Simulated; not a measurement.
# Zn(0001) / 5.0 Å / 3 layers Cu(111) / 5.0 Å / Zn(0001): current against voltage, part 2 of 2

Wanted: I(V), the biased transmission and the potential profile of Zn(0001) / 5.0 Å / 3 layers Cu(111) / 5.0 Å / Zn(0001).

unnamed code; plane-wave DFT, PBE, PAW files; density and current solved under bias between two reservoirs (Landauer), atoms on ideal sites.

So far. Step 2 (With a voltage probe of 100 meV): The biased cycles converged, and the potential of a lead differs from one period to the next by at most 57 meV, more than the few hundredths of an eV wanted.

## (3) Coherent transport alone

The probe is taken away, which leaves coherent transport: elastic scattering and the film's resonances stay, the loss of phase and energy in the film goes, and states bound in the film are filled by rule, by the side they lie on.

Input file input.yaml:

```yaml
crystal:
  lattice:
    - [2.6648, 0.0, 0.0]
    - [-1.3324, 2.307784496, 0.0]
    - [0.0, 0.0, 72.3610905258]
  atoms:
    - { symbol: Zn, position: [0.3333333333, 0.6666666667, 0.0967370717] }
    - { symbol: Zn, position: [0.6666666667, 0.3333333333, 0.130917734] }
    - { symbol: Zn, position: [0.3333333333, 0.6666666667, 0.1650983963] }
    - { symbol: Zn, position: [0.6666666667, 0.3333333333, 0.1992790586] }
    - { symbol: Zn, position: [0.3333333333, 0.6666666667, 0.2334597209] }
    - { symbol: Zn, position: [0.6666666667, 0.3333333333, 0.2676403832] }
    - { symbol: Zn, position: [0.3333333333, 0.6666666667, 0.3018210456] }
    - { symbol: Zn, position: [0.6666666667, 0.3333333333, 0.3360017079] }
    - { symbol: Zn, position: [0.3333333333, 0.6666666667, 0.3701823702] }
    - { symbol: Zn, position: [0.6666666667, 0.3333333333, 0.4043630325] }
    - { symbol: Cu, position: [0.3333333333, 0.6666666667, 0.4734609408] }
    - { symbol: Cu, position: [0.6666666667, 0.3333333333, 0.5] }
    - { symbol: Cu, position: [0.0, 0.0, 0.5265390592] }
    - { symbol: Zn, position: [0.6666666667, 0.3333333333, 0.5956369675] }
    - { symbol: Zn, position: [0.3333333333, 0.6666666667, 0.6298176298] }
    - { symbol: Zn, position: [0.6666666667, 0.3333333333, 0.6639982921] }
    - { symbol: Zn, position: [0.3333333333, 0.6666666667, 0.6981789544] }
    - { symbol: Zn, position: [0.6666666667, 0.3333333333, 0.7323596168] }
    - { symbol: Zn, position: [0.3333333333, 0.6666666667, 0.7665402791] }
    - { symbol: Zn, position: [0.6666666667, 0.3333333333, 0.8007209414] }
    - { symbol: Zn, position: [0.3333333333, 0.6666666667, 0.8349016037] }
    - { symbol: Zn, position: [0.6666666667, 0.3333333333, 0.869082266] }
    - { symbol: Zn, position: [0.3333333333, 0.6666666667, 0.9032629283] }
kpoints:
  mp_grid: { grid: [8, 8, 1] }
hamiltonian:
  xc: pbe
scf:
  occupations: { method: fermi_dirac, width: 0.1 }
  max_iter: 80
output:
  current_voltage:
    leads: [[4, 6], [17, 19]]
    bias: [0.5]
    kmesh: [16, 16]
    de: 0.036
    electrode_ends: [9, 13]
  write_potential: true
  write_density: true
  volumetric_format: npy
```

The run is started by

```
$ dft run input.yaml --threads 4 --pin off --max-ram 15360MiB --backend cpu --events-out ev --progress --plain --runs-dir out
```

Numbers of over 12 decimals in the logs are rounded to 6 here.

Log:

```text
[...]
Crystal: 23 atoms, lattice volume = 445.005 Å³
Basis set: ecut = 420 eV, 8851 PW (Γ)
Bands: 179, of which v1, the nominal top of the filled ones, is band 149 counted from 1 (148 counted from 0)
Symmetry: 6 space group operations
[...]
k-points: 10 of 64 (time reversal used)
[...]
SCF iter   1: F=—  HF=-86254.546106 eV  |F-HF|=—  |Δ(HF+E_count)|=         —  Δρ=6.43e-3  dr2=1.27e1  ethr=1.77e-3  ⟨swp⟩=9.5  Hψ=8642  notcnv=0  defer=55
[...]
SCF iter  12: F=-86254.296887 eV  HF=-86254.296887 eV  |F-HF|=5.52e-8  |Δ(HF+E_count)|=   1.15e-7  Δρ=3.71e-6  dr2=4.63e-8  ethr=3.37e-11  ⟨swp⟩=13.6  Hψ=9023  notcnv=0
SCF 1 converged in 12 iterations: F = -86254.296887 eV  dr2 = 4.63e-8
[...]
bias +0 V, iteration  1: dr2 5.14e-2 eV, mean Fermi level 7.8146 eV
bias +0 V, iteration  2: dr2 8.26e-4 eV, mean Fermi level 7.8098 eV
bias +0 V, iteration  3: dr2 1.39e-3 eV, mean Fermi level 7.8121 eV
bias +0 V, iteration  4: dr2 9.42e-5 eV, mean Fermi level 7.8105 eV
bias +0 V, iteration  5: dr2 3.07e-5 eV, mean Fermi level 7.8109 eV
bias +0 V, iteration  6: dr2 1.32e-6 eV, mean Fermi level 7.8107 eV
bias +0 V, iteration  7: dr2 3.16e-7 eV, mean Fermi level 7.8107 eV
bias +0 V, iteration  8: dr2 1.03e-7 eV, mean Fermi level 7.8107 eV
bias +0 V, iteration  9: dr2 1.28e-8 eV, mean Fermi level 7.8107 eV
bias +0.5 V, iteration  1: dr2 7.99e1 eV, mean Fermi level 7.8551 eV
bias +0.5 V, iteration  2: dr2 2.81e1 eV, mean Fermi level 7.8288 eV
bias +0.5 V, iteration  3: dr2 5.79e-1 eV, mean Fermi level 7.8156 eV
bias +0.5 V, iteration  4: dr2 5.25e-3 eV, mean Fermi level 7.8138 eV
bias +0.5 V, iteration  5: dr2 9.66e-4 eV, mean Fermi level 7.8139 eV
bias +0.5 V, iteration  6: dr2 1.78e-4 eV, mean Fermi level 7.8136 eV
bias +0.5 V, iteration  7: dr2 7.05e-5 eV, mean Fermi level 7.8136 eV
bias +0.5 V, iteration  8: dr2 1.50e-5 eV, mean Fermi level 7.8135 eV
bias +0.5 V, iteration  9: dr2 4.65e-6 eV, mean Fermi level 7.8136 eV
bias +0.5 V, iteration 10: dr2 5.07e-7 eV, mean Fermi level 7.8135 eV
bias +0.5 V, iteration 11: dr2 1.34e-7 eV, mean Fermi level 7.8135 eV
bias +0.5 V, iteration 12: dr2 8.74e-9 eV, mean Fermi level 7.8135 eV
transmission: 135 of 1350 steps passed
transmission: 270 of 1350 steps passed
[...]
transmission: 1350 of 1350 steps passed
[...]
SCF converged after 12 iterations
Free energy (F): -86254.296887 eV
[...]
Internal energy: -86254.047919 eV  (E = F + TS)
E sigma→0 (E₀):  -86254.172403 eV
Entropy (-TS):   -0.248967 eV (-10.825 meV/atom)
Fermi energy:    7.815568 eV
[...]
--- Band table (eV; the first three rows and the last of 10) ---
  k-point 0: bands = [... 145 lower, 5.9483, 5.9483, 6.0847, 6.0847, 6.2689, 6.3160, 6.4999, 6.4999, ... 26 higher]
  k-point 1: bands = [... 145 lower, 5.7339, 5.9036, 5.9497, 6.1292, 6.2171, 6.5121, 6.7661, 6.7927, ... 26 higher]
  k-point 2: bands = [... 145 lower, 5.9893, 6.1850, 6.4100, 6.5424, 7.1358, 7.1424, 8.1529, 8.1997, ... 26 higher]
  k-point 9: bands = [... 145 lower, 8.0949, 8.0949, 9.2261, 9.2261, 9.2494, 9.2495, 9.7498, 9.7499, ... 26 higher]
--- Current–voltage curve ---
[...]
electrodes : end at 29.26 and 43.10 Å
  density    : 211 bands, filled at a thermal energy of 1.000e-1 eV; current at 300 K
[...]
At 0 V the conductance is 2.2137e-6 S, 3.5996e13 S/m².
  At 0.5 V, more electrons lie in bound states, which couple to no lead and are filled by their side, than have moved since 0 V: before a thin film that holds them the field can be low. See output.current_voltage.electrode_ends.
```

It took 5.1 min on 4 threads of Arm Neoverse V1, shared host; peak memory 2.5 GiB.

Numbers from this step:

* conductance at 0 V: 3.60e13 S/m²
* conductance at 0 V per cell: 0.02857 G₀
* current at 0.5 V: 8.40e-7 A
* voltage drop at 0.5 V: 0.4945 V
* I/V at the lowest positive bias, per cell: 0.02169 G₀

Cell area 6.150 Å². Table of current through one cell, I by bias:

```tsv
bias (V)	current through one cell, I (μA)
0.000	0
0.500	0.840
```

Curves for up to five of the biases; the window between the two Fermi levels is ±V/2. Table of transmission per spin, zone mean by energy, zero at the mean Fermi level; read off at these points:

```tsv
energy (eV)	0 V	0.5 V
-0.540	-	0.0236
-0.504	-	0.0129
-0.432	-	0.00661
-0.396	-	0.00624
-0.324	-	0.00931
-0.288	0.0114	0.0155
-0.216	0.0423	0.0499
-0.180	0.0454	0.0330
-0.144	0.0258	0.0192
-0.072	0.0152	0.0169
-0.036	0.0203	0.0262
0.000	0.0301	0.0576
0.036	0.0529	0.0168
0.072	0.0147	0.0114
0.108	0.0363	0.00957
0.144	0.00973	0.00942
0.180	0.0100	0.0108
0.216	0.0122	0.0146
0.288	0.0308	0.0382
0.324	-	0.0419
0.396	-	0.0524
0.432	-	0.0325
0.504	-	0.0207
0.540	-	0.0212
```

The open channels of the leads at 0 V, zone mean by energy, zero at the Fermi level:

```tsv
energy (eV)	channels left	channels right
-0.288	0.730	0.730
-0.252	0.730	0.730
-0.216	0.730	0.730
-0.180	0.730	0.730
-0.144	0.730	0.730
-0.108	0.684	0.684
-0.072	0.684	0.684
-0.036	0.684	0.684
0.000	0.660	0.660
0.036	0.660	0.660
0.072	0.660	0.660
0.108	0.660	0.660
0.144	0.637	0.637
0.180	0.637	0.637
0.216	0.637	0.637
0.252	0.602	0.602
0.288	0.566	0.566
```

Hartree potential energy less that at 0 V, planar mean, 0.5 V against z:

z (Å), Hartree potential energy less that at 0 V, planar mean, 0.5 V (eV) and a bar from the least value:
```
        0     -0.006 ###############
        2      0.087 ####################
        4      0.179 ##########################
        6      0.247 ##############################
        8      0.251 ##############################
       10      0.251 ##############################
       12      0.251 ##############################
       14      0.251 ##############################
       16      0.250 ##############################
       18      0.250 ##############################
       20      0.250 ##############################
       22      0.251 ##############################
       24      0.251 ##############################
       26      0.251 ##############################
       28      0.251 ##############################
       30      0.247 ##############################
       32      0.113 ######################
       34     -0.030 #############
       36     -0.039 #############
       38     -0.034 #############
       40     -0.039 #############
       42     -0.230 #
       44     -0.244 
       46     -0.247 
       48     -0.246 
       50     -0.245 
       52     -0.241 
       54     -0.240 
       56     -0.243 
       58     -0.247 
       60     -0.248 
       62     -0.247 
       64     -0.245 
       66     -0.243 
       68     -0.202 ###
       70     -0.116 ########
       72     -0.023 ##############
```

The conductance at 0 V is 3.6e13 S/m², 21 % over the 3.0e13 S/m² of the last finished run.

## (4) What came out

* conductance at 0 V, with the probe: 3.0e13 S/m²
* current density at 0.5 V, with the probe: 1.45e13 A/m²
* voltage drop at 0.5 V, with the probe: 0.494 V

With the voltage probe the junction passes 1.4e13 A/m² at 0.5 V and has a conductance of 3.0e13 S/m² at 0 V. With 0.024 G0 per surface cell the junction is in the tunnelling regime. 98.8 % of the bias falls between the cuts in the two leads at 0.5 V, the rest at the reservoirs. The leads' potential fails to repeat by up to 57 meV, more than the few hundredths of an eV wanted. On every other k-point the current with the probe differs by up to 41 % (at 0.5 V), so the mesh isn't converged. On every other k-point the current without the probe differs by up to 49 % (at 0.5 V), so the mesh isn't converged. With the voltage probe the current at 0.5 V is 1.06 times that of coherent transport alone, a difference no larger than the currents' own change on the half mesh. Cu(111) is stretched by 4.3 % in plane to fit Zn(0001), at its own atomic volume.

[Logs are printed without paths, hosts, clocks, repeated set-up lines and the standing remarks that a program may print on its own settings, such as how far it seeks lower states.]

[Hosts, paths, dates, database ids (printed as entryN), source tags and the programs' standing remarks are cut or masked in the printed files.]
